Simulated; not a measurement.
# K (Im-3m, 1 atom in the cell): converging a phonon calculation

How do the frequencies of K (Im-3m, 1 atom in the cell) move with q mesh, k mesh and cutoff?

Main program and level: unnamed code; DFT PBE, scalar-relativistic, plane waves, PAW.

The database entry behind the starting cell lists a temperature near 5 K, so it need not match the best structure at ambient conditions.

### 1. The starting structure

It takes space group Im-3m (No. 229, cubic). Conventional cell: a = 5.282 Å, b = 5.282 Å, c = 5.282 Å, α = 90.00°, β = 90.00°, γ = 90.00°. Nearest to K lie 8 K at 4.57 Å.

### 2. Tight relaxation

Phonons need a cell at rest on their own settings, so the relaxation is repeated with tight tolerances on forces and stress on the k mesh and occupations of the first response run.

The input, input.yaml:

```yaml
crystal:
  lattice:
    - [-2.6409252701, 2.6409252701, 2.6409252701]
    - [2.6409252701, -2.6409252701, 2.6409252701]
    - [2.6409252701, 2.6409252701, -2.6409252701]
  atoms:
    - { symbol: K, position: [0.0, 0.0, 0.0] }
kpoints:
  mp_grid: { grid: [12, 12, 12] }
hamiltonian:
  xc: pbe
scf:
  occupations: { method: methfessel_paxton, width: 0.15 }
output:
  forces: true
  stress: true
  eigenvalues: true
relax:
  adjacent_minimum: "off"
  f_tol: 0.001
  max_steps: 60
  cell: { stress_tol: 0.01 }
```

Launch:

```
$ dft run input.yaml --threads 4 --pin off --max-ram 7168MiB --backend cpu --events-out ev --progress --plain --runs-dir out
```

Numbers of over 12 decimals in the logs are rounded to 6 here.

The program printed:

```text
Engine: dft, aarch64-unknown-linux-gnu
Pseudopotentials: kind: paw
Pseudopotential: K, paw, valence charge 9, recommended cutoff 420 eV (normal), K.paw
Functional definition: PBE
  parameter kappa = 0.804
  parameter beta = 0.066725
  exchange = pbe_x(kappa = kappa, mu = beta*pi^2/3)
  correlation = pbe_c(beta = beta)
Crystal: 1 atoms, lattice volume = 73.676 Å³
[...]
--- Relaxed structure (1 steps of the walk, 1 accepted, 1 SCFs on fresh bases) ---
  F+E_penalty+E_count = -1537.78302211 eV   max|allowed force component| = 0.000e0 eV/Å   (the final SCF, on the basis selected at the relaxed cell)
  cell:  # Å, volume = 73.6764 Å³
    - [-2.6409252701, 2.6409252701, 2.6409252701]
    - [2.6409252701, -2.6409252701, 2.6409252701]
    - [2.6409252701, 2.6409252701, -2.6409252701]
  atoms:
    - { symbol: K, position: [0.0, 0.0, 0.0] }
[key lines of the parts left out:]
SCF converged after 6 iterations
Free energy (F): -1537.783022 eV
Fermi energy:    1.739196 eV
P = ⅓ Tr σ = 0.0032 GPa (0.032 kbar)
```

Run time: 1.4 s. Hardware: 4 threads of Arm Neoverse V2, shared host; peak memory 0.35 GiB; 5.1 s of CPU time.

Little changed from the start: no atom moved by 0.005 Å and no cell edge by 0.1 %.

Numbers from this step:

| Property | Result |
| --- | --- |
| pressure | 0.003169 GPa |
| volume per atom | 73.68 Å³ |
| gap on the k-mesh | 0 eV |

The forces vanish by symmetry and the pressure is 0.003 GPa, within the tolerances set. The cell now holds 73.68 Å³/atom.

### 3. Phonons on a q mesh

Stability and thermal properties need the whole zone. Linear response on a 4×4×4 q mesh gives force constants as far as a supercell of that size would.

input.yaml, the sections that differ from step 2:

```yaml
output:
  eigenvalues: true
phonons:
  method: dfpt
  qmesh: [4, 4, 4]
  temperatures: { t_max: 1000, t_step: 50 }
  qpath:
    path:
      - [[0.0, 0.0, 0.0], [0.5, -0.5, 0.5], [0.0, 0.0, 0.5], [0.0, 0.0, 0.0], [0.25, 0.25, 0.25], [0.5, -0.5, 0.5]]
      - [[0.25, 0.25, 0.25], [0.0, 0.0, 0.5]]
    npoints: 10
# crystal, kpoints, hamiltonian, scf: as in step 2
# relax: removed
```

The program printed:

```text
[...]
Crystal: 1 atoms, lattice volume = 73.676 Å³
Basis set: ecut = 420 eV, 1433 PW (Γ), exchange–correlation on 64×64×64 points (8 copies of the dense FFT grid, shifted against one another)
Bands: 9, of which v1, the nominal top of the filled ones, is band 5 counted from 1 (4 counted from 0)
Symmetry: 48 space group operations
k-points: 72 of 1728
[...]
SCF iter   1: F=—  HF=-1537.783109 eV  |F-HF|=—  |Δ(HF+E_count)|=         —  Δρ=3.07e-4  dr2=3.48e-5  ethr=1.77e-3  ⟨swp⟩=5.0  Hψ=4614  notcnv=0
[...]
SCF iter   9: F=-1537.783022 eV  HF=-1537.783022 eV  |F-HF|=1.14e-12  |Δ(HF+E_count)|=  4.32e-12  S|Δr|=    0.00e0  Δρ=5.24e-8  dr2=1.87e-12  ethr=1.00e-12  ⟨swp⟩=5.0  Hψ=2266  notcnv=0
SCF 1 converged in 9 iterations: F = -1537.783022 eV  dr2 = 1.87e-12
[...]
NSCF: frozen V_eff on 72 k-points
[...]
DFPT response loops at q = (0, 0, 0) (fractional): preconditioner auto → Kerker (q_TF=auto, 1.922 Å⁻¹) (partly filled bands, converged f_vac=0.000); β = 1.00, the filter's whole step (`scf.mixing.beta` (0.50) is not read by the response loops under this deck's `scf.mixing.preconditioner`; to damp them name `kerker` or `kerker_dos`, under which they read `scf.mixing.beta`, and type it under 1.00, their step now; both keys bind the ground state too); Broyden in place of MSR1
[...]
SCF converged after 9 iterations
[...]
Free energy (F): -1537.783022 eV
[...]
Internal energy: -1537.781817 eV  (E = F + TS)
E sigma→0 (E₀):  -1537.782721 eV
Entropy (-TS):   -0.001205 eV (-1.205 meV/atom)
Fermi energy:    1.739196 eV
[...]
--- Band table (eV; the first three rows and the last of 72) ---
[...]
--- Phonons (Γ-DFPT): 1 representative perturbation + reference (Σ response iterations 3) ---
  ASR residual: 7.069e-5 → 0.000e0 eV/Å²; symmetrization residual: 4.358e-13 eV/Å²
  ASR residual per site (eV/Å²): 7.07e-5
  Γ frequencies (cm⁻¹): 0.00 0.00 0.00
--- Phonons (arbitrary-q DFPT): 8 irreducible q on the 4×4×4 mesh ---
  q = [0.0000, 0.0000, 0.0000] (star 1, of the zone-centre solve; hermiticity 3.47e-10, symmetrization 6.16e-9): 0.00 0.00 0.00
  q = [0.0000, 0.0000, 0.2500] (star 12, 2 solved perturbations in 1446 linear systems a pass and spin channel, the states on 936 of 1728 k-point pairs; hermiticity 2.26e-12, symmetrization 2.43e-12): 11.77 35.10 53.56
[...]
q = [0.2500, 0.2500, 0.2500] (star 2, 1 solved perturbation on 262 of 1728 k-point pairs; hermiticity 2.10e-13, symmetrization 1.36e-12): 57.86 57.86 57.86
[...]
sum rule: each row above includes the acoustic sum rule's correction from the zone centre's row sums; it moved no ω² by more than (0.70 cm⁻¹)²
  mesh force constants: q→R imaginary residual 0.00e0; ASR residual 7.069e-5 → 0.000e0 eV/Å²; symmetrization residual 5.551e-17 eV/Å²
  interpolated dispersion: 62 rows × 3 modes
  density of states and harmonic sums: on the 20×20×20 q-mesh, interpolated from the force constants of a 4×4×4 supercell (no non-analytic term)
  largest difference from the sums on the solved wave vectors: F 9.38e-3 eV, S 1.34e-5 and C_V 4.01e-6 eV/K
  zero-point energy: 0.009301 eV/cell   skipped modes (ω ≤ 0): 3   left out of the sums: 1.25e-4 of the cell's modes: C_V's classical limit lies that fraction below 3 k_B per atom; for a crystal, a wire or a layer, F and S can be off by more, and a phonons.interpolated_qmesh denser along its periods is the remedy for the sampling
```

Run time: 78 s. Hardware: 4 threads; peak memory 2.4 GiB.

This step gave:

| Property | Result |
| --- | --- |
| sum-rule residual before enforcement | 7.07e-5 eV/Å² |
| lowest frequency on the path | 0 cm⁻¹ |
| highest frequency on the path or at a solved wavevector | 76.3 cm⁻¹ |
| mean frequency | 50 cm⁻¹ |
| Debye temperature (second moment) | 99 K |
| logarithmic mean frequency | 46 cm⁻¹ |
| lowest mode on the q mesh (acoustic modes at Γ apart) | 11.77 cm⁻¹ |
| zero-point energy per atom | 9.3 meV |
| heat capacity at 300 K | 24.81 J/(mol atoms K) |
| vibrational entropy at 300 K | 62.70 J/(mol atoms K) |

Frequencies (cm⁻¹) solved at each irreducible wavevector; negative means imaginary. Frequencies by wavevector, by row:

```
q in reciprocal lattice units  star  mode 1  mode 2  mode 3
                        0 0 0     1       0       0       0
                     0 0 0.25    12    11.8    35.1    53.6
                     0 0 -0.5     6      16    49.7    76.3
                  0 0.25 0.25    24    30.2    54.2    70.7
               0.25 0.25 0.25     2    57.9    57.9    57.9
              0.25 0.25 -0.25     6    50.5    50.5    54.3
               0.25 -0.5 -0.5    12    50.2    62.3    74.2
               -0.5 -0.5 -0.5     1    72.6    72.6    72.6
```

Interpolated from a 4×4×4 q mesh. The phonon branches at the labelled points (cm⁻¹):

```
    point  branch 1  branch 2  branch 3
        Γ         0         0         0
  halfway        50        50        54
        H        73        73        73
  halfway        50        62        74
        N        16        50        76
  halfway        12        35        54
        Γ         0         0         0
  halfway        31        31        62
        P        58        58        58
  halfway        39        69        69
        H        73        73        73
jump to P        58        58        58
  halfway        35        54        72
        N        16        50        76
```

The phonon branches as a text plot (rows in cm⁻¹):

```
     75 |              ********                               ***
     72 |          ****        *                      *****  *
     68 |         *   **        *           ***     **      *
     65 |        *     **                      *  **    *
     62 |                *                 *     *         *
     59 |       *       * *                     *      *   *
     56 |     **                                            **
     52 |                  *     *        *    *           *  *
     49 |     **         *  ***               *  *    *        **
     46 |    *                 *                            *
     43 |    *            *     * *      *   *
     40 |                                         *  *       *
     37 |   *                    *          *
     33 |   *                      *               **
     30 |                         *     *  *                  *
     27 |  *               *
     24 |                          **     *
     21 |  *                                                   *
     17 |                   ***          *                      *
     14 | *                    **   *  *
     11 | *                      **  *  *
      8 |                          * *
      5 |                           *  *
      2 |*                           **
         Γ           H       N        Γ         P        H|P    N
```

Symmetry leaves 8 wavevectors to solve. The lowest mode among them, the acoustic zeros apart, lies at q = (0, 0, 0.25) and is real, 11.8 cm⁻¹.

### 4. Another q mesh, q mesh 2×2×2

The q mesh is changed to 2×2×2, to see how far the force constants must reach.

Changes to input.yaml since step 3:

```diff
@@ -17,3 +17,3 @@
   method: dfpt
-  qmesh: [4, 4, 4]
+  qmesh: [2, 2, 2]
   temperatures: { t_max: 1000, t_step: 50 }
```

The program printed:

```text
[...]
Crystal: 1 atoms, lattice volume = 73.676 Å³
Basis set: ecut = 420 eV, 1433 PW (Γ), exchange–correlation on 64×64×64 points (8 copies of the dense FFT grid, shifted against one another)
Bands: 9, of which v1, the nominal top of the filled ones, is band 5 counted from 1 (4 counted from 0)
Symmetry: 48 space group operations
k-points: 72 of 1728
[...]
SCF iter   1: F=—  HF=-1537.783109 eV  |F-HF|=—  |Δ(HF+E_count)|=         —  Δρ=3.07e-4  dr2=3.48e-5  ethr=1.77e-3  ⟨swp⟩=5.0  Hψ=4614  notcnv=0
[...]
SCF iter   9: F=-1537.783022 eV  HF=-1537.783022 eV  |F-HF|=1.14e-12  |Δ(HF+E_count)|=  4.32e-12  S|Δr|=    0.00e0  Δρ=5.24e-8  dr2=1.87e-12  ethr=1.00e-12  ⟨swp⟩=5.0  Hψ=2266  notcnv=0
SCF 1 converged in 9 iterations: F = -1537.783022 eV  dr2 = 1.87e-12
[...]
SCF converged after 9 iterations
[...]
Free energy (F): -1537.783022 eV
[...]
Internal energy: -1537.781817 eV  (E = F + TS)
E sigma→0 (E₀):  -1537.782721 eV
Entropy (-TS):   -0.001205 eV (-1.205 meV/atom)
Fermi energy:    1.739196 eV
[...]
--- Band table (eV; the first three rows and the last of 72) ---
[...]
ASR residual: 7.069e-5 → 0.000e0 eV/Å²; symmetrization residual: 4.358e-13 eV/Å²
  ASR residual per site (eV/Å²): 7.07e-5
  Γ frequencies (cm⁻¹): 0.00 0.00 0.00
--- Phonons (arbitrary-q DFPT): 3 irreducible q on the 2×2×2 mesh ---
[...]
interpolated dispersion: 62 rows × 3 modes
[...]
```

The job ended after 13 s (4 threads; peak memory 0.92 GiB).

Numbers from this step:

| Quantity | Value |
| --- | --- |
| mean frequency | 49.8 cm⁻¹ |
| Debye temperature (second moment) | 98 K |
| logarithmic mean frequency | 45.8 cm⁻¹ |
| lowest mode on the q mesh (acoustic modes at Γ apart) | 16.04 cm⁻¹ |
| zero-point energy per atom | 9.26 meV |
| vibrational entropy at 300 K | 62.80 J/(mol atoms K) |

Frequencies (cm⁻¹) solved at each irreducible wavevector; negative means imaginary. Frequencies by wavevector, by row:

```
q in reciprocal lattice units  star  mode 1  mode 2  mode 3
                        0 0 0     1       0       0       0
                     0 0 -0.5     6      16    49.7    76.3
               -0.5 -0.5 -0.5     1    72.6    72.6    72.6
```

Interpolated from a 2×2×2 q mesh. Phonon branches along the path, in cm⁻¹:

```
    point  branch 1  branch 2  branch 3
        Γ         0         0         0
  halfway        50        50        56
        H        73        73        73
  halfway        53        62        74
        N        16        50        76
  halfway        11        35        54
        Γ         0         0         0
  halfway        30        30        62
        P        54        54        54
  halfway        42        69        69
        H        73        73        73
jump to P        54        54        54
  halfway        32        52        70
        N        16        50        76
```

The phonon branches as a text plot (rows in cm⁻¹):

```
     75 |              ********                                **
     72 |         *****        *                      *****   *
     68 |        **   **        *            *       *       *
     65 |        *     **                   * *    **   *   *
     62 |       *        *                 *   *  *
     59 |       *       * *                      *     *   *
     56 |     **                                *          *
     52 |                * *     *        *                 ***
     49 |     **            ***                *      *    *   **
     46 |    *            *    *  *           *  *
     43 |    *                  *        *           *
     40 |                                    *              *
     37 |   *                    *          *     * *        *
     33 |   *                      *               *
     30 |                         *     *  *
     27 |  *               *                                  *
     24 |                          **     *
     21 |  *                *                                  *
     17 |                    *           *                      *
     14 | *                   ***   *  *
     11 | *                      *   *  *
      8 |                         ** *
      5 |                           *  *
      2 |*                           **
         Γ           H       N        Γ         P        H|P    N
```

The mean frequency is 49.8 cm⁻¹, -0.2 cm⁻¹ against the base run.

The highest branch reaches 76.3 cm⁻¹ on this path, at N. No branch goes imaginary on this path.

### 5. Another q mesh, q mesh 3×3×3

The q mesh is changed to 3×3×3, to see how far the force constants must reach.

Changes to input.yaml since step 4:

```diff
@@ -17,3 +17,3 @@
   method: dfpt
-  qmesh: [2, 2, 2]
+  qmesh: [3, 3, 3]
   temperatures: { t_max: 1000, t_step: 50 }
```

The program printed:

```text
[...]
Crystal: 1 atoms, lattice volume = 73.676 Å³
Basis set: ecut = 420 eV, 1433 PW (Γ), exchange–correlation on 64×64×64 points (8 copies of the dense FFT grid, shifted against one another)
Bands: 9, of which v1, the nominal top of the filled ones, is band 5 counted from 1 (4 counted from 0)
Symmetry: 48 space group operations
k-points: 72 of 1728
[...]
E sigma→0 (E₀):  -1537.782721 eV
Entropy (-TS):   -0.001205 eV (-1.205 meV/atom)
Fermi energy:    1.739196 eV
[...]
--- Band table (eV; the first three rows and the last of 72) ---
[...]
ASR residual: 7.069e-5 → 0.000e0 eV/Å²; symmetrization residual: 4.358e-13 eV/Å²
  ASR residual per site (eV/Å²): 7.07e-5
  Γ frequencies (cm⁻¹): 0.00 0.00 0.00
--- Phonons (arbitrary-q DFPT): 4 irreducible q on the 3×3×3 mesh ---
[...]
interpolated dispersion: 62 rows × 3 modes
[...]
[key lines of the parts left out:]
SCF converged after 9 iterations
Free energy (F): -1537.783022 eV
```

Run time: 34 s. Hardware: 4 threads; peak memory 1.5 GiB.

The mean frequency is 50.0 cm⁻¹, +0.0 cm⁻¹ against the base run.

### 6. Another q mesh, q mesh 6×6×6

The q mesh is changed to 6×6×6, to see how far the force constants must reach.

Changes to input.yaml since step 5:

```diff
@@ -17,3 +17,3 @@
   method: dfpt
-  qmesh: [3, 3, 3]
+  qmesh: [6, 6, 6]
   temperatures: { t_max: 1000, t_step: 50 }
```

The program printed:

```text
[...]
Crystal: 1 atoms, lattice volume = 73.676 Å³
Basis set: ecut = 420 eV, 1433 PW (Γ), exchange–correlation on 64×64×64 points (8 copies of the dense FFT grid, shifted against one another)
Bands: 9, of which v1, the nominal top of the filled ones, is band 5 counted from 1 (4 counted from 0)
Symmetry: 48 space group operations
k-points: 72 of 1728
[...]
ASR residual: 7.069e-5 → 0.000e0 eV/Å²; symmetrization residual: 4.358e-13 eV/Å²
  ASR residual per site (eV/Å²): 7.07e-5
  Γ frequencies (cm⁻¹): 0.00 0.00 0.00
--- Phonons (arbitrary-q DFPT): 16 irreducible q on the 6×6×6 mesh ---
[...]
q = [0.0000, 0.1667, 0.3333] (star 48, 3 solved perturbations on 1728 of 1728 k-point pairs: no pair is spared here; hermiticity 4.19e-6, symmetrization 2.26e-16): 27.48 52.71 72.64
[...]
interpolated dispersion: 62 rows × 3 modes
[...]
[key lines of the parts left out:]
SCF converged after 9 iterations
Free energy (F): -1537.783022 eV
Fermi energy:    1.739196 eV
```

The job ended after 3.9 min (4 threads; peak memory 2.4 GiB).

The mean frequency is 50.1 cm⁻¹, +0.1 cm⁻¹ against the base run.

(Part 1 of 3 ends here.)

[Logs are printed without paths, hosts, clocks, repeated set-up lines and the standing remarks that a program may print on its own settings, such as how far it seeks lower states.]

[Hosts, paths, dates, database ids (printed as entryN), source tags and the programs' standing remarks are cut or masked in the printed files.]
